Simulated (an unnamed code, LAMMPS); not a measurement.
# Glassy 69SiO2-19Al2O3-6SrO-6Li2O (mol %) (106 atoms): cost and accuracy of settings, part 3 of 3

One fixed geometry of glassy 69SiO2-19Al2O3-6SrO-6Li2O (mol %) (106 atoms) is solved on a ladder of settings. A setting counts as converged where the r.m.s. difference of forces stays under 1 % of the r.m.s. force.

unnamed code; Kohn-Sham DFT, PBE, PAW (set soft_2), plane waves.

The cell: 22 Si, 12 Al, 2 Sr, 4 Li and 66 O. The quench rate of 50 K/ps is orders of magnitude faster than experiment. The network of bonds at the start is that of the classical potential that made the cell. Only the Γ point is sampled in the main run, in a cell whose shortest periodic width is 11 Å.

So far. Step 10 (Own harder PAW set (930 eV)): Forces differ from the reference by 7.2 meV/Å r.m.s., 0.56 % of their size; the pressure by -0.042 GPa. It took 93 s and 13 cycles; the reference's time can't be set against it, since the two runs asked for unlike analyses. Step 11 (Charge -1 (smearing 0.025 eV, spin polarised)): Forces differ from the reference by 99 meV/Å r.m.s., 7.8 % of their size. It took 1.6 times the reference's time (shared host, so rough).

**14. Structure statistics**

These statistics describe the geometry on which the runs were made.

Density 2.56 g/cm³, 13.46 Å³ an atom.

g(r), total and by pair (bins of 0.2 Å):

```csv
r (Å),total,O-O,O-Si,O-Al,O-Li,O-Sr,Si-Si
1.40,0.05,0.00,0.18,0.00,0.00,0.00,0.00
1.60,3.52,0.00,12.22,2.57,0.00,0.00,0.00
1.80,1.32,0.00,0.66,7.98,0.61,0.00,0.00
2.00,0.28,0.00,0.11,0.56,3.73,0.00,0.00
2.20,0.04,0.00,0.00,0.00,0.89,0.00,0.00
2.40,0.24,0.30,0.00,0.00,0.73,2.92,0.00
2.60,1.75,4.25,0.00,0.10,0.62,1.29,0.00
2.80,1.02,2.20,0.14,0.19,0.29,0.58,0.58
3.00,0.96,0.99,0.17,0.55,0.97,0.49,2.29
3.20,0.97,0.75,0.41,0.70,0.83,0.44,3.94
3.40,0.77,0.59,0.77,1.18,0.95,0.74,0.21
3.60,0.84,0.48,1.11,1.47,1.50,0.35,0.00
3.80,0.97,0.65,1.54,1.24,1.20,0.60,0.16
4.00,1.15,0.76,2.12,1.17,0.80,1.33,0.29
4.20,1.17,0.63,1.89,1.50,0.86,0.96,1.32
4.40,1.15,1.02,1.15,1.73,1.11,0.67,0.72
4.60,0.80,0.76,0.61,0.68,1.44,2.05,1.44
4.80,1.14,1.54,0.85,0.53,1.02,1.12,1.73
5.00,1.16,1.67,0.63,0.89,0.87,1.88,1.13
5.20,1.00,1.37,0.70,0.55,0.63,0.48,1.40
5.40,1.04,1.08,0.91,1.02,0.66,0.89,1.36
```

Bonds by pair of elements; cutoffs follow the first minimum of g(r), held within bounds set by covalent radii, and pairs that aren't listed don't count as bonded:

```csv
pair A-B,cutoff (Å),bonds,mean length (Å),spread (Å),shortest (Å),B about A,A about B
O-Si,2.16,88,1.62,0.058,1.49,1.33,4
O-Al,2.38,48,1.76,0.074,1.64,0.727,4
O-Li,2.33,10,2.04,0.1,1.89,0.152,2.5
O-Sr,3.05,8,2.58,0.188,2.38,0.121,4
```

The cutoffs for O-Li and O-Sr fall short of the minimum of g(r), so counts run low and odd coordinations can be artefacts.

How many atoms have how many bonded neighbours:

```
element  mean   2   3   4
     Al     4   0   0  12
     Li   2.5   3   0   1
      O  2.33  44  22   0
     Si     4   0   0  22
     Sr     4   0   0   2
```

Oxygen atoms by the number of network formers (Si, P, Ge, B, Al, As, Ga) bound to them:

```csv
network formers bound to O,O atoms,per cent
0,0,0
1,3,4.5
2,56,84.8
3,7,10.6
```

Network units: each former by its oxygen neighbours and how many of them bridge to another former:

| former | O neighbours | bridging O | atoms |
| --- | --- | --- | --- |
| Si | 4 | 3 | 2 |
| Si | 4 | 4 | 20 |
| Al | 4 | 3 | 1 |
| Al | 4 | 4 | 11 |

Rings of the network by King's shortest-path rule, up to 12 atoms, one path for each pair of neighbours; H, halogens, alkali and alkaline-earth atoms are left out, and the last column divides by all other atoms, bonded or not:

| ring size (atoms) | rings | per network atom |
| --- | --- | --- |
| 6 | 5 | 0.05 |
| 8 | 7 | 0.07 |
| 10 | 19 | 0.19 |
| 12 | 30 | 0.3 |

For some of the pairs, g(r) has its first main peak near 2.6 Å (O-O), 1.6 Å (O-Si), 1.8 Å (O-Al), 2.0 Å (O-Li), 2.5 Å (O-Sr) and 3.1 Å (Si-Si). 85 % of the oxygens bridge two formers (Si and Al) and 4 % are non-bridging; 11 % join three. The commonest Si unit has 4 oxygens, 4 of them shared with other formers (20 of 22 atoms). Rings of 12 atoms are the most common (49 % of those counted); sizes run from 6 to 12, where the search stops.

The surroundings of O65, which bears the longest force, nearest first, numbered as they follow in the input and with coordinates relative to it.

```
atom      x      y      z  distance (Å)  bonds  intrinsic-atomic-orbital charge (e)     Fx     Fy  Fz (eV/Å)
 O65   0.00   0.00   0.00          0.00      3                                -1.15   2.02  -0.24       4.53
Si11  -0.64   0.07  -1.39          1.53      4                                 1.65  -1.60   1.16      -4.45
Li40   2.06  -0.06   0.17          2.07      2                                 0.82  -0.31  -0.17      -0.21
 O90  -0.44  -1.41  -2.09          2.56      2                                -0.90   0.25  -2.34      -0.35
Sr36  -0.48  -1.32   2.16          2.58      4                                 1.81  -0.76   0.22       0.43
 O44   0.00   1.22  -2.37          2.67      2                                -0.94   0.37  -0.09       0.56
 O52  -2.25   0.33  -1.48          2.72      2                                -0.96  -0.44  -0.11       0.71
Li39  -0.12   2.99  -0.06          2.99      2                                 0.84   0.02  -0.09      -0.47
O105   2.58   1.85   0.08          3.17      3                                -0.95  -1.01  -1.18       0.16
 O67  -2.78  -2.01   1.59          3.78      3                                -1.32   3.61  -0.83      -1.50
Si17   0.42  -2.68  -2.71          3.83      4                                 1.72   0.37   0.82      -1.51
 O99  -1.29   3.24   1.64          3.85      3                                -0.92   2.32   0.17      -0.57
 O97   1.19   2.94   2.19          3.85      2                                -0.89  -0.86  -0.58      -0.33
```

The column of bonds counts only the pairs O-Si within 2.16 Å, O-Al within 2.38 Å, O-Li within 2.33 Å, O-Sr within 3.05 Å; other neighbours, such as metal atoms beside each other in a compound, aren't counted, and periodic images can show an atom twice.

**15. Summary of results**

```yaml
free_energy_per_atom: -621.8292 eV/atom
pressure: 5.407 GPa
r_m_s_force_component: 1.282 eV/Å
spacing_of_highest_filled_and_lowest_empty_level: 2.972 eV
wall_time_of_the_9_dft_runs: 12 min
```

**Reading.** Tightening the reference moves its forces by 0.046 % with a cutoff of 500 eV and 0.20 % with the k-mesh 2×2×2, within the tolerance. Of the other numerical variants, support functions low (0.064 %) stays within 1 % of the reference. Among the changes of functional, dispersion, potentials or spin set against this reference, functional r2SCAN (500 eV) moves the forces most, by 128 meV/Å r.m.s. (10 %). At 106 atoms the run with support functions low takes roughly 7.8 times the time of plane waves (whose run also made extra analyses, so the like-for-like ratio is larger), in 13 SCF cycles against 9. Differences between support functions and plane waves include what basis error the plane-wave run still has.

The highest filled and lowest empty levels differ by 2.97 eV (at Γ alone); a semilocal functional tends to put such gaps too low. In a disordered cell it changes from sample to sample, and tail or defect levels can set it. 85 % of the oxygens bridge two formers (Si and Al) and 4 % are non-bridging; 11 % join three.

Caveats: The force components of 1.3 eV/Å r.m.s. come partly from thermal motion and partly from the difference between the classical potential and DFT. The stress is far from hydrostatic: its diagonal is 4.6, 7.4, 4.2 GPa, compression counted positive. The pressure of 5.4 GPa is that of one thermal frame, in which the classical model's bond lengths enter as well as the volume, without the kinetic term. Charged cells carry a uniform neutralising background, with no correction for images.

Measured cost of this study's runs, whether or not they are used above (SrLi2Al6Si11O33, 106 atoms), on shared hosts:

| program | run | level | charge | k-mesh | cutoff | hardware | wall time |
| --- | --- | --- | --- | --- | --- | --- | --- |
| unnamed code | SCF and DOS | PBE | 0 | 1×1×1 | 420 eV | 4 threads of Arm Neoverse V2 | 25 s |
| unnamed code | SCF and DOS | r2SCAN | 0 | 1×1×1 | 500 eV | 4 threads of Arm Neoverse V2 | 60 s |
| unnamed code | SCF and DOS | PBE, low-accuracy support functions | 0 | 1×1×1 | 420 eV | 4 threads of Arm Neoverse V2 | 3.2 min |
| unnamed code | SCF and DOS | PBE | 0 | 1×1×1 | 500 eV | 4 threads of Arm Neoverse V2 | 29 s |
| unnamed code | SCF and DOS | PBE | 0 | 1×1×1 | 600 eV | 4 threads of Arm Neoverse V2 | 35 s |
| unnamed code | SCF and DOS | BLYP | 0 | 1×1×1 | 420 eV | 4 threads of Arm Neoverse V2 | 24 s |
| unnamed code | SCF and DOS | PBE | 0 | 2×2×2 | 420 eV | 4 threads of Arm Neoverse V2 | 3.7 min |
| unnamed code | SCF and DOS | PBE | 0 | 1×1×1 | 930 eV | 4 threads of Arm Neoverse V2 | 93 s |
| unnamed code | SCF and DOS | PBE, spin-polarised | -1 | 1×1×1 | 420 eV | 4 threads of Arm Neoverse V2 | 41 s |

[Logs are printed without paths, hosts, clocks, repeated set-up lines and the standing remarks that a program may print on its own settings, such as how far it seeks lower states.]

[Hosts, paths, dates, database ids (printed as entryN), source tags and the programs' standing remarks are cut or masked in the printed files.]
